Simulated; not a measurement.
# Ba2NaSe2Cl: complex band structure

Wanted: the relaxed cell of Ba2NaSe2Cl, its band edges and its decay constants. It is built by putting Se for O, Na for Cu in the Ba2CuClO2 structure of space group R-3m, with the volume rescaled by atomic radii. The parent structure comes from the Materials Project.

Calculated with an electronic-structure code; PBE DFT, plane waves, PAW files, in the first sound run; inputs show where later runs differ.

Most raw output is cut from this account.

The structure was built from a prototype and need not be the compound's stable phase.

### 1. Starting point

The structure is trigonal, space group R-3m (No. 166). The conventional cell has a = 4.688 Å, b = 4.688 Å, c = 31.207 Å, α = 90.00°, β = 90.00°, γ = 120.00°. Nearest to Ba lie 3 Se at 2.82 Å and 3 Cl at 3.65 Å. Nearest to Na lie 2 Se at 1.97 Å. Nearest to Cl lie 6 Ba at 3.65 Å. Se has 1 Na at 1.97 Å and 3 Ba at 2.82 Å nearest. It derives from Ba2CuClO2. Se for O, Na for Cu in the Ba2CuClO2 structure of space group R-3m. Farther neighbours and most contacts between anions are not listed.

### 2. Cell and atoms at rest

The substituted atoms don't fit the parent's cell, so cell and atoms relax together. A small smearing keeps the run stable in case the gap closes on the way.

input.yaml

```yaml
crystal:
  lattice:
    - [2.344071125, 1.353350095, 10.4024959164]
    - [-2.344071125, 1.353350095, 10.4024959164]
    - [0.0, -2.7067001901, 10.4024959164]
  atoms:
    - { symbol: Ba, position: [0.254866, 0.254866, 0.254866] }
    - { symbol: Ba, position: [0.745134, 0.745134, 0.745134] }
    - { symbol: Na, position: [0.5, 0.5, 0.5] }
    - { symbol: Cl, position: [0.0, 0.0, 0.0] }
    - { symbol: Se, position: [0.436984, 0.436984, 0.436984] }
    - { symbol: Se, position: [0.563016, 0.563016, 0.563016] }
kpoints:
  mp_grid: { grid: [6, 6, 6] }
scf:
  occupations: { method: gaussian, width: 0.03 }
hamiltonian:
  xc: pbe
output:
  forces: true
  stress: true
relax:
  f_tol: 0.02
  max_steps: 60
  cell: {}
```

On the command line:

```
$ dft run input.yaml --threads 2 --pin off --max-ram 4096MiB --backend cpu --events-out ev --progress --plain --runs-dir out
```

Run time: 71 s. Hardware: 2 threads of Arm Neoverse V2, shared host; peak memory 0.7 GiB.

Relaxation path:

| step | energy less that of the first step (eV) | largest force component (eV/Å) | pressure (GPa) | volume (Å³) |
| --- | --- | --- | --- | --- |
| 1 | 0.0000 | 7.4831 | 17.65 | 198.00 |
| 2 | -4.0257 | 2.4063 | 8.74 | 215.91 |
| 3 | -5.5142 | 1.4311 | 4.35 | 230.23 |
| 4 | -6.2692 | 0.7828 | 1.54 | 241.42 |
| 5 | -6.4458 | 0.4243 | 0.31 | 248.01 |
| 6 | -6.4753 | 0.1307 | 0.04 | 251.48 |
| 7 | -6.4783 | 0.0076 | 0.01 | 252.14 |
| 8* | -6.4865 | 0.0085 | 0.08 | 252.14 |
| 9 | -6.4867 | 0.0069 | 0.02 | 252.69 |
| 10* | -6.4867 | 0.0069 | 0.02 | 252.69 |

Relaxation steps marked * repeat the geometry before them on a plane-wave basis chosen anew for their cell, so energy and pressure can jump there.

The run keeps the 12 symmetry operations that it works with, so distortions that break them were not tested.

| cell as run | before | after | change |
| --- | --- | --- | --- |
| a (Å) | 10.749 | 12.336 | +14.8 % |
| b (Å) | 10.749 | 12.336 | +14.8 % |
| c (Å) | 10.749 | 12.336 | +14.8 % |
| α (°) | 25.19 | 23.05 | -8.5 % |
| β (°) | 25.19 | 23.05 | -8.5 % |
| γ (°) | 25.19 | 23.05 | -8.5 % |
| volume (Å³/atom) | 33.00 | 42.12 | +27.6 % |

The atoms that moved most (Å, as changes of fractional coordinates times the final cell):

| atom | dx | dy | dz | length |
| --- | --- | --- | --- | --- |
| Ba2 | 0.000 | 0.000 | -0.807 | 0.807 |
| Ba1 | 0.000 | 0.000 | 0.807 | 0.807 |
| Se6 | 0.000 | 0.000 | 0.441 | 0.441 |
| Se5 | 0.000 | 0.000 | -0.441 | 0.441 |

The relaxed structure:

```cif
data_structure
_symmetry_space_group_name_H-M 'P 1'
_symmetry_Int_Tables_number 1
_cell_length_a 12.3363
_cell_length_b 12.3363
_cell_length_c 12.3363
_cell_angle_alpha 23.054
_cell_angle_beta 23.054
_cell_angle_gamma 23.054
_cell_volume 252.69
loop_
_atom_site_label
_atom_site_type_symbol
_atom_site_fract_x
_atom_site_fract_y
_atom_site_fract_z
_atom_site_occupancy
Ba1 Ba 0.27727 0.27727 0.27727 1
Ba2 Ba 0.72273 0.72273 0.72273 1
Na3 Na 0.50000 0.50000 0.50000 1
Cl4 Cl 0.00000 0.00000 0.00000 1
Se5 Se 0.42473 0.42473 0.42473 1
Se6 Se 0.57527 0.57527 0.57527 1
```

Numbers from this step:

| Quantity | Value |
| --- | --- |
| free energy | -25413.6864 eV |
| Fermi energy | 4.208 eV |
| pressure | 0.02472 GPa |

The largest force component on a free atom ends at 0.0069 eV/Å.

### 3. The bulk crystal and its band edges

The energy window and the wavevectors of the next steps follow from the band edges, so these are searched first, off the mesh as well.

input.yaml

```yaml
crystal:
  lattice:
    - [2.4651721071, 1.4232677796, 12.003365894]
    - [-2.4651721071, 1.4232677796, 12.003365894]
    - [0.0, -2.8465355593, 12.003365894]
  atoms:
    - { symbol: Ba, position: [0.2772695868, 0.2772695868, 0.2772695868] }
    - { symbol: Ba, position: [0.7227304132, 0.7227304132, 0.7227304132] }
    - { symbol: Na, position: [0.5, 0.5, 0.5] }
    - { symbol: Cl, position: [0.0, 0.0, 0.0] }
    - { symbol: Se, position: [0.4247346884, 0.4247346884, 0.4247346884] }
    - { symbol: Se, position: [0.5752653116, 0.5752653116, 0.5752653116] }
kpoints:
  mp_grid: { grid: [6, 6, 6] }
  band_path: { path: [VBM, CBM], npoints: 30 }
scf:
  occupations: { method: fixed }
hamiltonian:
  xc: pbe
output:
  eigenvalues: true
  write_potential: true
  write_density: true
  volumetric_format: npy
```

It took 29 s on 2 threads; peak memory 0.64 GiB; 58 s of CPU time.

Numbers from this step:

```
free energy         : -25413.6865 eV
Fermi energy        : 3.006 eV
gap on the k-mesh   : 2.403 eV
gap on path         : 2.403 eV, by band count; negative where bands overlap
direct gap on path  : 2.563 eV
edge places on path : 0, 0.7409 1/A along the path
```

Electronic bands along the path, in eV, zero at the Fermi level (highest filled level under fixed occupations); v1 is the highest filled band, c1 the lowest empty one:

| point | v4 | v3 | v2 | v1 | c1 | c2 | c3 | c4 |
| --- | --- | --- | --- | --- | --- | --- | --- | --- |
| VBM | -0.30 | -0.21 | -0.04 | 0.00 | 3.35 | 4.09 | 4.25 | 4.62 |
| halfway | -0.37 | -0.25 | -0.13 | -0.09 | 3.06 | 3.71 | 4.18 | 4.49 |
| CBM | -0.25 | -0.25 | -0.16 | -0.16 | 2.40 | 3.69 | 4.12 | 4.12 |

The searched edges give 2.40 eV, as on the mesh.

### 4. Complex bands

This step: PBE DFT, plane waves, PAW files; complex bands by layer matching along the plane's normal.

The same crystal is laid in a cell whose first two vectors span the (001) plane (indices of the standard conventional cell, whose axes can be ordered otherwise than in the bulk input). At fixed energy and wavevector in the plane the solver finds all kz, real and complex. A few wavevectors are listed, (0, 0), (0, -0.5) and (0.5, 0) in units of the plane's reciprocal vectors; the slowest state needn't be among them.

input.yaml

```yaml
crystal:
  lattice:
    - [4.930344214, 0.0, 0.0]
    - [2.465172107, 4.269803339, 0.0]
    - [2.465172107, 1.42326778, 12.003365894]
  atoms:
    - { symbol: Ba, position: [0.7227304132, 0.7227304132, 0.8318087604] }
    - { symbol: Ba, position: [0.2772695868, 0.2772695868, 0.1681912396] }
    - { symbol: Na, position: [0.5, 0.5, 0.5] }
    - { symbol: Cl, position: [0.0, 0.0, 0.0] }
    - { symbol: Se, position: [0.5752653116, 0.5752653116, 0.2742040652] }
    - { symbol: Se, position: [0.4247346884, 0.4247346884, 0.7257959348] }
kpoints:
  mp_grid: { grid: [6, 6, 6] }
scf:
  occupations: { method: fixed }
hamiltonian:
  xc: pbe
output:
  eigenvalues: true
  transmission:
    leads: [[0, 0]]
    kpoints: [[0.0, 0.0], [0.0, -0.5], [0.5, 0.0]]
    e_range: [-1.0, 3.4]
    de: 0.11
```

Wall time 53 s (2 threads); peak memory 0.76 GiB; 85 s of CPU time.

This step gave:

```
level to which the leads are filled                       : 1.202 eV from the Fermi level
decay constant at the filling level, zone centre          : 0.3001 Å⁻¹
decay constant at the filling level, slowest listed point : 0.3001 Å⁻¹
```

K parallel (0, 0); values up to 1.5 1/Å, a degenerate pair printed once or twice; energies at which all values exceed this have no row. Im kz of the slowest decaying states against energy, zero at the highest filled level on the SCF mesh:

| energy (eV) | decay 1 (Å⁻¹) | decay 2 (Å⁻¹) | decay 3 (Å⁻¹) | decay 4 (Å⁻¹) |
| --- | --- | --- | --- | --- |
| -1.00 | 0.698 | 0.892 | 1.10 | 1.16 |
| -0.67 | 0.595 | 0.859 | 1.08 | 1.13 |
| -0.34 | 0.182 | 0.359 | 0.829 | 1.07 |
| -0.01 | 0.268 | 0.415 | 0.800 | 1.04 |
| 0.21 | 0.295 | 0.532 | 0.781 | 1.03 |
| 0.54 | 0.314 | 0.609 | 0.755 | 1.01 |
| 0.87 | 0.314 | 0.648 | 0.730 | 0.977 |
| 1.20 | 0.300 | 0.669 | 0.706 | 0.940 |
| 1.53 | 0.271 | 0.678 | 0.683 | 0.901 |
| 1.86 | 0.225 | 0.660 | 0.678 | 0.860 |
| 2.19 | 0.147 | 0.636 | 0.671 | 0.817 |
| 2.41 | 0.620 | 0.664 | 0.786 | 0.834 |
| 2.74 | 0.596 | 0.647 | 0.736 | 0.793 |
| 3.07 | 0.570 | 0.624 | 0.681 | 0.747 |
| 3.40 | 0.545 | 0.594 | 0.616 | 0.692 |

K parallel (0, -0.5); values up to 1.5 1/Å, a degenerate pair printed once or twice; energies at which all values exceed this have no row. Table of Im kz of the slowest decaying states by energy, zero at the highest filled level on the SCF mesh:

| energy (eV) | decay 1 (Å⁻¹) | decay 2 (Å⁻¹) | decay 3 (Å⁻¹) | decay 4 (Å⁻¹) |
| --- | --- | --- | --- | --- |
| -1.00 | 0.302 | 0.490 | 0.790 | 1.06 |
| -0.67 | 0.0575 | 0.345 | 0.718 | 1.06 |
| -0.34 | 0.251 | 0.593 | 1.07 | 1.25 |
| -0.01 | 0.217 | 0.401 | 1.13 | 1.24 |
| 0.21 | 0.299 | 0.458 | 0.518 | 1.17 |
| 0.54 | 0.354 | 0.507 | 0.652 | 1.02 |
| 0.87 | 0.381 | 0.533 | 0.711 | 0.921 |
| 1.20 | 0.394 | 0.547 | 0.743 | 0.847 |
| 1.53 | 0.397 | 0.552 | 0.759 | 0.778 |
| 1.86 | 0.392 | 0.555 | 0.704 | 0.766 |
| 2.19 | 0.381 | 0.589 | 0.764 | 1.12 |
| 2.41 | 0.370 | 0.558 | 0.760 | 1.11 |
| 2.74 | 0.348 | 0.502 | 0.749 | 1.07 |
| 3.07 | 0.322 | 0.422 | 0.733 | 1.03 |
| 3.40 | 0.215 | 0.250 | 0.421 | 0.713 |

K parallel (0.5, 0); values up to 1.5 1/Å, a degenerate pair printed once or twice; energies at which all values exceed this have no row. Im kz of the slowest decaying states against energy, zero at the highest filled level on the SCF mesh:

| energy (eV) | decay 1 (Å⁻¹) | decay 2 (Å⁻¹) | decay 3 (Å⁻¹) | decay 4 (Å⁻¹) |
| --- | --- | --- | --- | --- |
| -1.00 | 0.302 | 0.490 | 0.790 | 1.06 |
| -0.78 | 0.0876 | 0.404 | 0.746 | 1.06 |
| -0.67 | 0.0575 | 0.345 | 0.718 | 1.06 |
| -0.45 | 0.168 | 0.262 | 0.645 | 1.06 |
| -0.34 | 0.251 | 0.593 | 1.07 | 1.25 |
| -0.12 | 0.108 | 0.357 | 0.392 | 1.09 |
| -0.01 | 0.217 | 0.401 | 1.13 | 1.24 |
| 0.10 | 0.267 | 0.413 | 0.433 | 1.19 |
| 0.21 | 0.299 | 0.458 | 0.518 | 1.17 |
| 0.43 | 0.340 | 0.494 | 0.621 | 1.07 |
| 0.54 | 0.354 | 0.507 | 0.652 | 1.02 |
| 0.76 | 0.374 | 0.526 | 0.695 | 0.949 |
| 0.98 | 0.386 | 0.539 | 0.724 | 0.895 |
| 1.09 | 0.391 | 0.543 | 0.734 | 0.871 |
| 1.31 | 0.396 | 0.549 | 0.750 | 0.824 |
| 1.42 | 0.397 | 0.551 | 0.755 | 0.801 |
| 1.64 | 0.396 | 0.553 | 0.755 | 0.762 |
| 1.86 | 0.392 | 0.555 | 0.704 | 0.766 |
| 1.97 | 0.389 | 0.557 | 0.676 | 0.766 |
| 2.19 | 0.381 | 0.589 | 0.764 | 1.12 |
| 2.30 | 0.376 | 0.574 | 0.762 | 1.12 |
| 2.52 | 0.364 | 0.540 | 0.756 | 1.10 |
| 2.74 | 0.348 | 0.502 | 0.749 | 1.07 |
| 2.85 | 0.340 | 0.479 | 0.744 | 1.06 |
| 3.07 | 0.322 | 0.422 | 0.733 | 1.03 |
| 3.18 | 0.320 | 0.379 | 0.727 | 1.02 |
| 3.40 | 0.215 | 0.250 | 0.421 | 0.713 |

At the listed wavevectors the last open channel is at -0.01 eV and the next at +2.41 eV on the grid. At +1.20 eV, the grid energy nearest the filling level (the middle of the gap on the SCF mesh), the slowest state at the listed wavevectors decays with κ = 0.300 Å⁻¹, its amplitude falling by e over 3.3 Å. Through 1 nm of this crystal that state's transmission falls by exp(−2 × 0.300 Å⁻¹ × 10 Å) = 0.0025.

### 5. Decay over the two-dimensional zone

The listed points could miss the slowest state, so one energy near mid-gap is solved on a mesh of 12×12.

input.yaml: that of step 4 with these lines changed.

```diff
@@ -20,6 +20,2 @@
   eigenvalues: true
-  transmission:
-    leads: [[0, 0]]
-    kpoints: [[0.0, 0.0], [0.0, -0.5], [0.5, 0.0]]
-    e_range: [-1.0, 3.4]
-    de: 0.11
+  transmission: { leads: [[0, 0]], kmesh: [12, 12], e_range: [1.2, 1.21], de: 0.05 }
```

Wall time 39 s (2 threads); peak memory 0.93 GiB.

This step gave:

```yaml
least_decay_constant_on_the_mesh: 0.3001 Å⁻¹
```

Slowest decay constant (1/Å; 0 where a channel is open) over k1 and k2. At 1.2000 eV from the Fermi level.

Values, 12 rows by 12 columns:
```
0.402 0.429 0.475 0.475 0.429 0.402 0.394 0.400 0.413 0.413 0.400 0.394
0.423 0.475 0.567 0.475 0.423 0.400 0.396 0.405 0.412 0.405 0.396 0.400
0.436 0.475 0.475 0.436 0.413 0.405 0.418 0.443 0.443 0.418 0.405 0.413
0.423 0.429 0.423 0.413 0.412 0.443 0.453 0.414 0.453 0.443 0.412 0.413
0.402 0.402 0.400 0.405 0.443 0.414 0.336 0.336 0.414 0.443 0.405 0.400
0.394 0.394 0.396 0.418 0.453 0.336 0.300 0.336 0.453 0.418 0.396 0.394
0.402 0.400 0.405 0.443 0.414 0.336 0.336 0.414 0.443 0.405 0.400 0.402
0.423 0.413 0.412 0.443 0.453 0.414 0.453 0.443 0.412 0.413 0.423 0.429
0.436 0.413 0.405 0.418 0.443 0.443 0.418 0.405 0.413 0.436 0.475 0.475
0.423 0.400 0.396 0.405 0.412 0.405 0.396 0.400 0.423 0.475 0.567 0.475
0.402 0.394 0.400 0.413 0.413 0.400 0.394 0.402 0.429 0.475 0.475 0.429
0.394 0.402 0.423 0.436 0.423 0.402 0.394 0.402 0.423 0.436 0.423 0.402
```
Columns: k1 (b1) from -0.5 to 0.417; rows upwards: k2 (b2) from -0.5 to 0.417.

The least value on the mesh is 0.300 Å⁻¹ at +1.20 eV. At that energy the listed points give about 0.300 Å⁻¹ by interpolation, so the mesh holds no clearly slower state.

### 6. Band edges at another level, cutoff 500 eV

This step: r2SCAN DFT, plane waves, PAW files.

The edges again with r2SCAN, at the same atoms. Against that run the cutoff is 500 eV against 420.

input.yaml

```yaml
crystal:
  lattice:
    - [2.4651721071, 1.4232677796, 12.003365894]
    - [-2.4651721071, 1.4232677796, 12.003365894]
    - [0.0, -2.8465355593, 12.003365894]
  atoms:
    - { symbol: Ba, position: [0.2772695868, 0.2772695868, 0.2772695868] }
    - { symbol: Ba, position: [0.7227304132, 0.7227304132, 0.7227304132] }
    - { symbol: Na, position: [0.5, 0.5, 0.5] }
    - { symbol: Cl, position: [0.0, 0.0, 0.0] }
    - { symbol: Se, position: [0.4247346884, 0.4247346884, 0.4247346884] }
    - { symbol: Se, position: [0.5752653116, 0.5752653116, 0.5752653116] }
kpoints:
  mp_grid: { grid: [6, 6, 6] }
  band_path: { path: [VBM, CBM], npoints: 30 }
scf:
  occupations: { method: fixed }
hamiltonian:
  xc: r2scan
output:
  eigenvalues: true
```

Wall time 54 s (2 threads); peak memory 1.1 GiB; 1.8 min of CPU time.

Numbers from this step:

| Quantity | Value |
| --- | --- |
| free energy | -25469.3484 eV |
| Fermi energy | 2.764 eV |
| gap on the k-mesh | 2.786 eV |
| gap on path | 2.786 eV, by band count; negative where bands overlap |
| direct gap on path | 2.948 eV |

The electronic bands at the labelled points (eV, zero at the Fermi level (highest filled level under fixed occupations); v1 is the highest filled band, c1 the lowest empty one):

| point | v4 | v3 | v2 | v1 | c1 | c2 | c3 | c4 |
| --- | --- | --- | --- | --- | --- | --- | --- | --- |
| VBM | -0.29 | -0.21 | -0.04 | 0.00 | 3.68 | 4.43 | 4.63 | 5.05 |
| halfway | -0.37 | -0.24 | -0.13 | -0.09 | 3.40 | 4.05 | 4.58 | 4.92 |
| CBM | -0.25 | -0.25 | -0.16 | -0.16 | 2.79 | 4.02 | 4.52 | 4.52 |

The searched edges give 2.79 eV, as on the mesh.

For the gap on the k-mesh, step 3 gave 2.40 eV; this run, with r2SCAN and cutoff 500 eV, gives 2.79 eV.

### 7. Complex bands at another level, cutoff 500 eV

This step: r2SCAN DFT, plane waves, PAW files; complex bands by layer matching along the plane's normal.

The complex bands at that level, over its own gap, at (0, 0) and (0, -0.5).

input.yaml

```yaml
crystal:
  lattice:
    - [4.930344214, 0.0, 0.0]
    - [2.465172107, 4.269803339, 0.0]
    - [2.465172107, 1.42326778, 12.003365894]
  atoms:
    - { symbol: Ba, position: [0.7227304132, 0.7227304132, 0.8318087604] }
    - { symbol: Ba, position: [0.2772695868, 0.2772695868, 0.1681912396] }
    - { symbol: Na, position: [0.5, 0.5, 0.5] }
    - { symbol: Cl, position: [0.0, 0.0, 0.0] }
    - { symbol: Se, position: [0.5752653116, 0.5752653116, 0.2742040652] }
    - { symbol: Se, position: [0.4247346884, 0.4247346884, 0.7257959348] }
kpoints:
  mp_grid: { grid: [6, 6, 6] }
scf:
  occupations: { method: fixed }
hamiltonian:
  xc: r2scan
output:
  eigenvalues: true
  transmission:
    leads: [[0, 0]]
    kpoints: [[0.0, 0.0], [0.0, -0.5]]
    e_range: [-1.0, 3.79]
    de: 0.12
```

Elapsed: 52 s, on 2 threads; peak memory 1.4 GiB.

Numbers from this step:

* level to which the leads are filled: 1.393 eV from the Fermi level
* decay constant at the filling level, zone centre: 0.3287 Å⁻¹
* decay constant at the filling level, slowest listed point: 0.3287 Å⁻¹

K parallel (0, 0); values up to 1.5 1/Å, a degenerate pair printed once or twice; energies at which all values exceed this have no row. Table of Im kz of the slowest decaying states by energy, zero at the highest filled level on the SCF mesh:

| energy (eV) | decay 1 (Å⁻¹) | decay 2 (Å⁻¹) | decay 3 (Å⁻¹) | decay 4 (Å⁻¹) |
| --- | --- | --- | --- | --- |
| -1.00 | 0.706 | 0.900 | 1.12 | 1.18 |
| -0.76 | 0.0798 | 0.637 | 0.878 | 1.10 |
| -0.64 | 0.591 | 0.867 | 1.10 | 1.15 |
| -0.40 | 0.172 | 0.442 | 0.846 | 1.08 |
| -0.28 | 0.224 | 0.237 | 0.835 | 1.08 |
| -0.04 | 0.283 | 0.395 | 0.815 | 1.06 |
| 0.08 | 0.302 | 0.485 | 0.806 | 1.05 |
| 0.32 | 0.328 | 0.575 | 0.787 | 1.04 |
| 0.44 | 0.336 | 0.603 | 0.778 | 1.03 |
| 0.68 | 0.345 | 0.641 | 0.760 | 1.01 |
| 0.92 | 0.346 | 0.666 | 0.744 | 0.994 |
| 1.04 | 0.344 | 0.675 | 0.735 | 0.985 |
| 1.28 | 0.335 | 0.687 | 0.719 | 0.962 |
| 1.40 | 0.329 | 0.692 | 0.711 | 0.949 |
| 1.64 | 0.311 | 0.696 | 0.697 | 0.923 |
| 1.76 | 0.299 | 0.688 | 0.698 | 0.909 |
| 2.00 | 0.271 | 0.672 | 0.697 | 0.881 |
| 2.24 | 0.232 | 0.656 | 0.694 | 0.852 |
| 2.36 | 0.208 | 0.648 | 0.691 | 0.837 |
| 2.60 | 0.142 | 0.632 | 0.683 | 0.806 |
| 2.72 | 0.0855 | 0.624 | 0.678 | 0.789 |
| 2.96 | 0.607 | 0.666 | 0.756 | 0.800 |
| 3.08 | 0.598 | 0.659 | 0.738 | 0.785 |
| 3.32 | 0.0125 | 0.581 | 0.643 | 0.700 |
| 3.44 | 0.571 | 0.634 | 0.680 | 0.736 |
| 3.68 | 0.553 | 0.613 | 0.636 | 0.698 |

K parallel (0, -0.5); values up to 1.5 1/Å, a degenerate pair printed once or twice; energies at which all values exceed this have no row. Table of Im kz of the slowest decaying states by energy, zero at the highest filled level on the SCF mesh:

| energy (eV) | decay 1 (Å⁻¹) | decay 2 (Å⁻¹) | decay 3 (Å⁻¹) | decay 4 (Å⁻¹) |
| --- | --- | --- | --- | --- |
| -1.00 | 0.316 | 0.494 | 0.802 | 1.08 |
| -0.76 | 0.0728 | 0.395 | 0.752 | 1.08 |
| -0.52 | 0.153 | 0.273 | 0.683 | 1.08 |
| -0.28 | 0.0640 | 0.271 | 0.569 | 1.10 |
| -0.04 | 0.108 | 0.208 | 0.397 | 1.17 |
| 0.20 | 0.308 | 0.464 | 0.523 | 1.18 |
| 0.44 | 0.354 | 0.504 | 0.636 | 1.06 |
| 0.68 | 0.383 | 0.529 | 0.695 | 0.984 |
| 0.92 | 0.401 | 0.546 | 0.732 | 0.929 |
| 1.16 | 0.412 | 0.556 | 0.756 | 0.881 |
| 1.40 | 0.418 | 0.562 | 0.771 | 0.836 |
| 1.52 | 0.420 | 0.563 | 0.777 | 0.813 |
| 1.76 | 0.421 | 0.565 | 0.768 | 0.784 |
| 2.00 | 0.419 | 0.566 | 0.719 | 0.787 |
| 2.24 | 0.414 | 0.572 | 0.659 | 0.786 |
| 2.48 | 0.408 | 0.585 | 0.782 | 1.14 |
| 2.72 | 0.400 | 0.550 | 0.776 | 1.12 |
| 2.96 | 0.394 | 0.508 | 0.767 | 1.09 |
| 3.20 | 0.404 | 0.448 | 0.757 | 1.06 |
| 3.44 | 0.349 | 0.458 | 0.744 | 1.03 |
| 3.68 | 0.255 | 0.470 | 0.730 | 0.997 |

At the listed wavevectors the last open channel is at -0.16 eV and the next at +2.84 eV on the grid. At +1.40 eV, the grid energy nearest the filling level (the middle of the gap on the SCF mesh), the slowest state at the listed wavevectors decays with κ = 0.329 Å⁻¹, its amplitude falling by e over 3.0 Å; the first such run, plane (001), gave 0.300 Å⁻¹ over as many of its listed wavevectors.

(Part 1 of 2 ends here.)

[Logs are printed without paths, hosts, clocks, repeated set-up lines and the standing remarks that a program may print on its own settings, such as how far it seeks lower states.]

[Hosts, paths, dates, database ids (printed as entryN), source tags and the programs' standing remarks are cut or masked in the printed files.]
